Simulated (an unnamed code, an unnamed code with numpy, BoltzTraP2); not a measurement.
## KYSe2 (invented, CuAu-ordered zincblende type): deformation potentials from strained cells

Aim: how do the band edges of KYSe2 (invented, CuAu-ordered zincblende type) move and split under small strains? The cell was relaxed beforehand at this level; its volume lies 22.3 % under that of the starting entry.

Calculated with the unnamed code; DFT LDA, scalar-relativistic, plane waves, PAW.

Most raw output is cut from this account.

**1. The starting structure**

It takes space group P-4m2 (No. 115, tetragonal). Conventional cell: a = 4.376 Å, b = 4.376 Å, c = 7.549 Å, α = 90.00°, β = 90.00°, γ = 90.00°. K has 4 Se at 3.12 Å nearest. Nearest to Y lie 4 Se at 2.68 Å. Se has 2 Y at 2.68 Å and 2 K at 3.12 Å nearest. Farther neighbours and most contacts between anions are not listed.

Structure file:

```
K Y Se
1.0
     4.37616    0.00000    0.00000
     0.00000    4.37616    0.00000
     0.00000    0.00000    7.54871
K Y Se
1 1 2
Direct
  0.00000 0.00000 0.00000
  0.50000 0.50000 0.50000
  0.00000 0.50000 0.29393
  0.50000 0.00000 0.70607
```

**2. Tight relaxation**

The runs that follow take small differences, which need a base closer to rest than an ordinary relaxation gives.

Input file input.yaml:

```yaml
crystal:
  lattice:
    - [4.3761593424, 0.0, 0.0]
    - [0.0, 4.3761593424, 0.0]
    - [0.0, 0.0, 7.5487141325]
  atoms:
    - { symbol: K, position: [0.0, 0.0, 0.0] }
    - { symbol: "Y", position: [0.5, 0.5, 0.5] }
    - { symbol: Se, position: [0.0, 0.5, 0.2939272854] }
    - { symbol: Se, position: [0.5, 0.0, 0.7060727146] }
kpoints:
  mp_grid: { grid: [6, 6, 4] }
hamiltonian:
  xc: lda
scf:
  occupations: { method: fixed }
output:
  forces: true
  stress: true
  eigenvalues: true
relax:
  adjacent_minimum: "off"
  f_tol: 0.001
  max_steps: 60
  cell: { stress_tol: 0.01 }
```

On the command line:

```sh
$ dft run input.yaml --threads 2 --pin off --max-ram 5120MiB --backend cpu --events-out ev --progress --plain --runs-dir out
```

It took 41 s on 2 threads of Arm Neoverse N1, shared host; peak memory 0.43 GiB; 82 s of CPU time.

Step by step:

```tsv
step	energy less that of the first step (eV)	largest force component (eV/Å)	pressure (GPa)	volume (Å³)
1	0.0000	0.0019	0.01	144.56
2	0.0000	0.0009	0.00	144.61
3	0.0000	0.0006	0.00	144.61
4*	0.0000	0.0006	0.00	144.61
```

Relaxation steps marked * repeat the geometry before them on a plane-wave basis chosen anew for their cell, so energy and pressure can jump there.

The run keeps the 8 symmetry operations that it works with, so distortions that break them were not tested.

```tsv
conventional cell, symmetrised	before	after	change
a (Å)	4.376	4.375	-0.0 %
b (Å)	4.376	4.375	-0.0 %
c (Å)	7.549	7.556	+0.1 %
volume (Å³/atom)	36.14	36.15	+0.0 %
```

Final coordinates:

```xyz
4
Lattice="4.3747 0.0000 0.0000 0.0000 4.3747 0.0000 0.0000 0.0000 7.5564" Properties=species:S:1:pos:R:3 pbc="T T T"
K     0.0000    0.0000    0.0000
Y     2.1873    2.1873    3.7782
Se    0.0000    2.1873    2.2215
Se    2.1873    0.0000    5.3349
```

Numbers from this step:

```
free energy                         : -16014.1594 eV
pressure                            : -2.35e-4 GPa
energy per atom                     : -4003.5399 eV
volume per atom                     : 36.15 Å³
VBM k                               : 0, 0, 0
CBM k                               : 0, 0, 0
gap on the ground-state mesh        : 2.528 eV
direct gap on the ground-state mesh : 2.528 eV
```

The cell grew by 0.0 % in volume.

**3. Curvature at the band edges**

Central differences along 13 directions give the curvature at each extremum. Two step lengths are used, which the caption names.

Input file input.yaml:

```yaml
crystal:
  lattice:
    - [4.3746781709, 0.0, 0.0]
    - [0.0, 4.3746781709, 0.0]
    - [0.0, 0.0, 7.5564352342]
  atoms:
    - { symbol: K, position: [0.0, 0.0, 0.0] }
    - { symbol: "Y", position: [0.5, 0.5, 0.5] }
    - { symbol: Se, position: [0.0, 0.5, 0.2939914541] }
    - { symbol: Se, position: [0.5, 0.0, 0.7060085459] }
kpoints:
  mp_grid: { grid: [6, 6, 4] }
hamiltonian:
  xc: lda
scf:
  occupations: { method: gaussian, width: 0.01 }
  n_extra_bands: 10
output:
  eigenvalues: true
  eigenstates:
    kpoints:
      - [0.0, 0.0, 0.0]
      - [0.005570013, 0.0, 0.0]
      - [0.0, 0.005570013, 0.0]
      - [0.0, 0.0, 0.009621152]
      - [0.003938594, 0.003938594, 0.0]
      - [0.003938594, -0.003938594, 0.0]
      - [0.003938594, 0.0, 0.006803182]
      - [0.003938594, 0.0, -0.006803182]
      [... 204 more points cut here ...]
checkpoint:
  read: start.run
  write: ck
  compress: false
  write_wavefunctions: false
  write_every: 100000
```

Elapsed: 84 s, on 2 threads; peak memory 0.74 GiB; 2.8 min of CPU time.

Numbers from this step:

```yaml
gap: 2.528 eV
least_direct_gap_at_the_extrema: 2.528 eV
```

Principal masses from central differences at 0.008 and 0.03 1/Å; none where several bands meet, where no mass tensor could be fitted or where the gap at the point is too small for a parabola. Band extrema:

```tsv
band	point	k1	k2	k3	valleys in the zone	degeneracy	E - E_VBM (eV)	direct gap there (eV)	m1 (m_e)	m2 (m_e)	m3 (m_e)	DOS mass of one valley (m_e)	conductivity mass (m_e)	non-parabolicity (1/eV)
conduction	Γ	0	0	0	1	1	2.528	2.528	0.352	0.352	0.558	0.41	0.401	-
conduction	M	-0.5	-0.5	0	1	2	2.606	2.941	-	-	-	-	-	-
valence	Γ	0	0	0	1	2	0	2.528	-	-	-	-	-	-
valence	M	-0.5	-0.5	0	1	1	-0.3344	2.941	0.822	5.78	5.78	3.02	1.92	-
```

The refined gap is 2.528 eV, within a few meV of the value on the ground-state mesh.

**4. Strained cell: uniform, +0.5 %**

Uniform scaling of the cell gives the volume potentials and the stiffness against it.

The cell differs from the one that the last finished run ended in (a 4.375 → 4.397 Å, b 4.375 → 4.397 Å, c 7.556 → 7.594 Å).

Input file input.yaml:

```yaml
crystal:
  lattice:
    - [4.3965515618, 0.0, 0.0]
    - [0.0, 4.3965515618, 0.0]
    - [0.0, 0.0, 7.5942174104]
  atoms:
    - { symbol: K, position: [0.0, 0.0, 0.0] }
    - { symbol: "Y", position: [0.5, 0.5, 0.5] }
    - { symbol: Se, position: [0.0, 0.5, 0.2939914541] }
    - { symbol: Se, position: [0.5, 0.0, 0.7060085459] }
kpoints:
  mp_grid: { grid: [4, 4, 4] }
hamiltonian:
  xc: lda
scf:
  occupations: { method: gaussian, width: 0.01 }
  n_extra_bands: 8
output:
  forces: true
  stress: true
  eigenvalues: true
  eigenstates: { kpoints: [[0.0, 0.0, 0.0], [0.5, 0.5, 0.0], [0.0, 0.0, 0.0]] }
  write_potential: true
  volumetric_format: npy
relax:
  adjacent_minimum: "off"
  f_tol: 0.002
  max_steps: 30
```

Wall time 26 s (2 threads); peak memory 0.4 GiB; 52 s of CPU time.

Relaxation path:

```tsv
step	energy less that of the first step (eV)	largest force component (eV/Å)
1	0.0000	0.0786
2	-0.0006	0.0463
3	-0.0009	0.0002
4	-0.0009	0.0000
```

The run keeps the 8 symmetry operations that it works with, so distortions that break them were not tested.

The atoms that moved most (Å):

```tsv
atom	dx	dy	dz	length
Se3	0.000	0.000	0.011	0.011
Se4	0.000	0.000	-0.011	0.011
```

The relaxed structure:

```xyz
4
Lattice="4.3966 0.0000 0.0000 0.0000 4.3966 0.0000 0.0000 0.0000 7.5942" Properties=species:S:1:pos:R:3 pbc="T T T"
K     0.0000    0.0000    0.0000
Y     2.1983    2.1983    3.7971
Se    0.0000    2.1983    2.2435
Se    2.1983    0.0000    5.3508
```

A gap read on the k-mesh alone can miss the band edges.

From the run's Fermi level; bands 1 to 26 are filled. Levels at the listed points:

```tsv
k1	k2	k3	band 24 (eV)	band 25 (eV)	band 26 (eV)	band 27 (eV)	band 28 (eV)	band 29 (eV)
0	0	0	-2.441	-1.248	-1.248	1.248	2.132	2.159
0.5	0.5	0	-1.842	-1.842	-1.571	1.359	1.359	2.706
0	0	0	-2.441	-1.248	-1.248	1.248	2.132	2.159
```

The pressure is -0.40 GPa.

**5. Strained cell: uniform, -0.5 %**

The same strain reversed: the difference of the two runs gives the linear term.

The cell differs from the one that the last finished run ended in (a 4.397 → 4.353 Å, b 4.397 → 4.353 Å, c 7.594 → 7.519 Å).

input.yaml: that of step 4 with these lines changed.

```diff
@@ -2,5 +2,5 @@
   lattice:
-    - [4.3965515618, 0.0, 0.0]
-    - [0.0, 4.3965515618, 0.0]
-    - [0.0, 0.0, 7.5942174104]
+    - [4.3528047801, 0.0, 0.0]
+    - [0.0, 4.3528047801, 0.0]
+    - [0.0, 0.0, 7.518653058]
   atoms:
```

Wall time 26 s (2 threads); peak memory 0.4 GiB.

Step by step:

```tsv
step	energy less that of the first step (eV)	largest force component (eV/Å)
1	0.0000	0.0856
2	-0.0005	0.0579
3	-0.0009	0.0006
4	-0.0009	0.0003
```

Forces are held to the 8 operations that the run works with; a distortion that breaks them can't arise in this run.

The atoms that moved most (Å):

```tsv
atom	dx	dy	dz	length
Se4	0.000	0.000	0.011	0.011
Se3	0.000	0.000	-0.011	0.011
```

The relaxed structure:

```xyz
4
Lattice="4.3528 0.0000 0.0000 0.0000 4.3528 0.0000 0.0000 0.0000 7.5187" Properties=species:S:1:pos:R:3 pbc="T T T"
K     0.0000    0.0000    0.0000
Y     2.1764    2.1764    3.7593
Se    0.0000    2.1764    2.1995
Se    2.1764    0.0000    5.3192
```

From the run's Fermi level; bands 1 to 26 are filled. Levels at the listed points:

```tsv
k1	k2	k3	band 24 (eV)	band 25 (eV)	band 26 (eV)	band 27 (eV)	band 28 (eV)	band 29 (eV)
0	0	0	-2.481	-1.279	-1.279	1.279	2.05	2.139
0.5	0.5	0	-1.885	-1.885	-1.625	1.325	1.325	2.779
0	0	0	-2.481	-1.279	-1.279	1.279	2.05	2.139
```

The pressure is 0.43 GPa.

**6. Strained cell: along x, +0.5 %**

A stretch along x gives the potentials and stresses for that axis.

The cell differs from the one that the last finished run ended in (a 4.353 → 4.397 Å, b 4.353 → 4.375 Å, c 7.519 → 7.556 Å).

input.yaml: that of step 5 with these lines changed.

```diff
@@ -2,5 +2,5 @@
   lattice:
-    - [4.3528047801, 0.0, 0.0]
-    - [0.0, 4.3528047801, 0.0]
-    - [0.0, 0.0, 7.518653058]
+    - [4.3965515618, 0.0, 0.0]
+    - [0.0, 4.3746781709, 0.0]
+    - [0.0, 0.0, 7.5564352342]
   atoms:
```

Wall time 47 s (2 threads); peak memory 0.43 GiB; 93 s of CPU time.

The steps of the relaxation:

```tsv
step	energy less that of the first step (eV)	largest force component (eV/Å)
1	0.0000	0.0641
2	0.0000	0.0820
3	-0.0003	0.0148
4	-0.0003	0.0013
5	-0.0003	0.0012
```

Relaxation step 2 was tried and not accepted.

The run keeps the 4 symmetry operations that it works with, so distortions that break them were not tested.

The relaxed structure:

```cif
data_structure
_symmetry_space_group_name_H-M 'P 1'
_symmetry_Int_Tables_number 1
_cell_length_a 4.3966
_cell_length_b 4.3747
_cell_length_c 7.5564
_cell_angle_alpha 90.000
_cell_angle_beta 90.000
_cell_angle_gamma 90.000
_cell_volume 145.34
loop_
_atom_site_label
_atom_site_type_symbol
_atom_site_fract_x
_atom_site_fract_y
_atom_site_fract_z
_atom_site_occupancy
K1 K 0.00000 0.00000 0.99960 1
Y2 Y 0.50000 0.50000 0.49960 1
Se3 Se 0.00000 0.50000 0.29487 1
Se4 Se 0.50000 0.00000 0.70593 1
```

From the run's Fermi level; bands 1 to 26 are filled. Levels at the listed points:

```tsv
k1	k2	k3	band 24 (eV)	band 25 (eV)	band 26 (eV)	band 27 (eV)	band 28 (eV)	band 29 (eV)
0	0	0	-2.455	-1.284	-1.253	1.253	2.1	2.153
0.5	0.5	0	-1.867	-1.853	-1.592	1.335	1.344	2.712
0	0	0	-2.455	-1.284	-1.253	1.253	2.1	2.153
```

First to last step the energy falls by 0.000 eV; the largest move, 0.007 Å, is that of Se3.

**7. Strained cell: along x, -0.5 %**

The opposite sign, so that central differences cancel the even orders.

The cell differs from the one that the last finished run ended in (a 4.397 → 4.353 Å).

input.yaml: that of step 6 with these lines changed.

```diff
@@ -2,3 +2,3 @@
   lattice:
-    - [4.3965515618, 0.0, 0.0]
+    - [4.3528047801, 0.0, 0.0]
     - [0.0, 4.3746781709, 0.0]
```

It took 46 s on 2 threads; peak memory 0.43 GiB.

Step by step:

```tsv
step	energy less that of the first step (eV)	largest force component (eV/Å)
1	0.0000	0.0694
2	0.0000	0.0867
3	-0.0003	0.0152
4	-0.0004	0.0012
5	-0.0004	0.0012
```

Relaxation step 2 was tried and not accepted.

The run keeps the 4 symmetry operations that it works with, so distortions that break them were not tested.

Final coordinates:

```xyz
4
Lattice="4.3528 0.0000 0.0000 0.0000 4.3747 0.0000 0.0000 0.0000 7.5564" Properties=species:S:1:pos:R:3 pbc="T T T"
K     0.0000    0.0000    0.0030
Y     2.1764    2.1873    3.7813
Se    0.0000    2.1873    2.2145
Se    2.1764    0.0000    5.3359
```

From the run's Fermi level; bands 1 to 26 are filled. Levels at the listed points:

```tsv
k1	k2	k3	band 24 (eV)	band 25 (eV)	band 26 (eV)	band 27 (eV)	band 28 (eV)	band 29 (eV)
0	0	0	-2.464	-1.29	-1.258	1.258	2.064	2.131
0.5	0.5	0	-1.89	-1.875	-1.62	1.325	1.334	2.757
0	0	0	-2.464	-1.29	-1.258	1.258	2.064	2.131
```

From the first step to the last the energy fell by 0.000 eV, and the largest move was 0.007 Å (Se3).

**8. Strained cell: along z, +0.5 %**

A stretch along z gives the potentials and stresses for that axis.

The cell differs from the one that the last finished run ended in (a 4.353 → 4.375 Å, c 7.556 → 7.594 Å).

input.yaml: that of step 7 with these lines changed.

```diff
@@ -2,5 +2,5 @@
   lattice:
-    - [4.3528047801, 0.0, 0.0]
+    - [4.3746781709, 0.0, 0.0]
     - [0.0, 4.3746781709, 0.0]
-    - [0.0, 0.0, 7.5564352342]
+    - [0.0, 0.0, 7.5942174104]
   atoms:
```

Run time: 25 s. Hardware: 2 threads; peak memory 0.4 GiB; 49 s of CPU time.

From the run's Fermi level; bands 1 to 26 are filled. Levels at the listed points:

```tsv
k1	k2	k3	band 24 (eV)	band 25 (eV)	band 26 (eV)	band 27 (eV)	band 28 (eV)	band 29 (eV)
0	0	0	-2.45	-1.253	-1.253	1.253	2.096	2.138
0.5	0.5	0	-1.865	-1.865	-1.6	1.349	1.349	2.752
0	0	0	-2.45	-1.253	-1.253	1.253	2.096	2.138
```

**9. Strained cell: along z, -0.5 %**

The cell differs from the one that the last finished run ended in (c 7.594 → 7.519 Å).

input.yaml: that of step 8 with these lines changed.

```diff
@@ -4,3 +4,3 @@
     - [0.0, 4.3746781709, 0.0]
-    - [0.0, 0.0, 7.5942174104]
+    - [0.0, 0.0, 7.518653058]
   atoms:
```

Run time: 25 s. Hardware: 2 threads; peak memory 0.4 GiB.

From the run's Fermi level; bands 1 to 26 are filled. Levels at the listed points:

```tsv
k1	k2	k3	band 24 (eV)	band 25 (eV)	band 26 (eV)	band 27 (eV)	band 28 (eV)	band 29 (eV)
0	0	0	-2.471	-1.274	-1.274	1.274	2.087	2.161
0.5	0.5	0	-1.862	-1.862	-1.596	1.335	1.335	2.733
0	0	0	-2.471	-1.274	-1.274	1.274	2.087	2.161
```

**10. Deformation potentials**

Levels of different cells share no zero. Differences between bands need none; single edges are taken against the potential at the nuclei and a deep semicore band.

This step: DFT LDA, scalar-relativistic, plane waves, PAW (unnamed code with numpy post-processing).

This step gave:

- modulus for uniform scaling (Voigt): 27.7 GPa
- conduction volume potential: -2.19 eV, from the deepest semicore band
- valence volume potential: -0.091 eV, from the deepest semicore band
- longitudinal constants: 38.8, 38.8, 46.6 GPa, along x, y and z of the run's Cartesian frame, ions relaxed
- effective acoustic potentials: 2.34, 2.54 eV, electrons and holes, as the scattering model takes them: the volume part, with a shear part where a uniaxial potential or b and d were obtained; below cubic symmetry the r.m.s. over the strain directions that were run, each counted once
- bulk modulus: 26.4 GPa
- volume deformation potential of the gap: -2.099 eV, dE_gap/dlnV
- pressure coefficient of the gap: 52.4 meV/GPa

Central differences at +-0.005; hydro per unit volume strain; mean over a degenerate set; potential at the nuclei: smooth potential under a Gaussian of 0.2 Å, mean over atoms; neither reference gives absolute potentials. Deformation, by row:

```tsv
strain	band	point	kx (Å⁻¹)	ky (Å⁻¹)	kz (Å⁻¹)	dE/d(strain), from the electrostatic potential at the nuclei (eV)	the same from the deepest semicore band (eV)	lowest branch less the mean (eV)	highest branch less the mean (eV)
hydro	conduction	Γ	0	0	0	-0.667	-2.19	-	-
hydro	conduction	M	-0.718	-0.718	0	1.494	-0.029	0	0
hydro	valence	Γ	0	0	0	1.432	-0.091	0	0
xx	conduction	Γ	0	0	0	-0.694	-1.933	-	-
xx	conduction	M	-0.718	-0.718	0	0.816	-0.423	-0.856	0.856
xx	valence	Γ	0	0	0	0.373	-0.865	-3.156	3.156
zz	conduction	Γ	0	0	0	-0.623	-2.689	-	-
zz	conduction	M	-0.718	-0.718	0	2.844	0.777	0	0
zz	valence	Γ	0	0	0	3.536	1.469	0	0
```

One per cent more volume, by uniform scaling, moves the gap of 2.53 eV by -21 meV.

**11. What came out**

```yaml
modulus_for_uniform_scaling_voigt: 27.7 GPa
conduction_volume_potential: -2.19 eV, from the deepest semicore band
valence_volume_potential: -0.091 eV, from the deepest semicore band
longitudinal_constants: 38.8, 38.8, 46.6 GPa, along x, y and z of the run's Cartesian frame, ions relaxed
effective_acoustic_potentials: 2.34, 2.54 eV, electrons and holes, as the scattering model takes them: the volume part, with a shear part where a uniaxial potential or b and d were obtained; below cubic symmetry the r.m.s. over the strain directions that were run, each counted once
bulk_modulus: 26.4 GPa
volume_deformation_potential_of_the_gap: -2.099 eV, dE_gap/dlnV
pressure_coefficient_of_the_gap: 52.4 meV/GPa
```

What this shows: The gap changes by -2.10 eV per unit of uniform volume strain, and by 52 meV per GPa of hydrostatic pressure. Uniform shrinking of the cell opens the gap. Pressure strains the axes unevenly, so the pressure coefficient follows from the strain along each axis and is not the volume potential over the bulk modulus. Differences between bands need no reference. Shifts of a single edge depend on the reference, and neither one used here is absolute. The order of the valleys is fragile: by their volume potentials in LDA the M valley drops below the Γ valley at a volume change of about -3.6 %. Spin–orbit coupling is left out, which can shift and split bands of the heavier elements. The structure was built on a prototype and is not known to exist; its stability against other structures was not tested. Below cubic symmetry pressure strains the axes unequally, so the pressure coefficient is built from the potentials along the axes and differs from −a/B.

[Launcher and loader lines and one remark on files are left out of these logs.]

[Logs are printed without paths, hosts, clocks, repeated set-up lines and the standing remarks that a program may print on its own settings, such as how far it seeks lower states.]

[Hosts, paths, dates, database ids (printed as entryN), source tags and the programs' standing remarks are cut or masked in the printed files.]
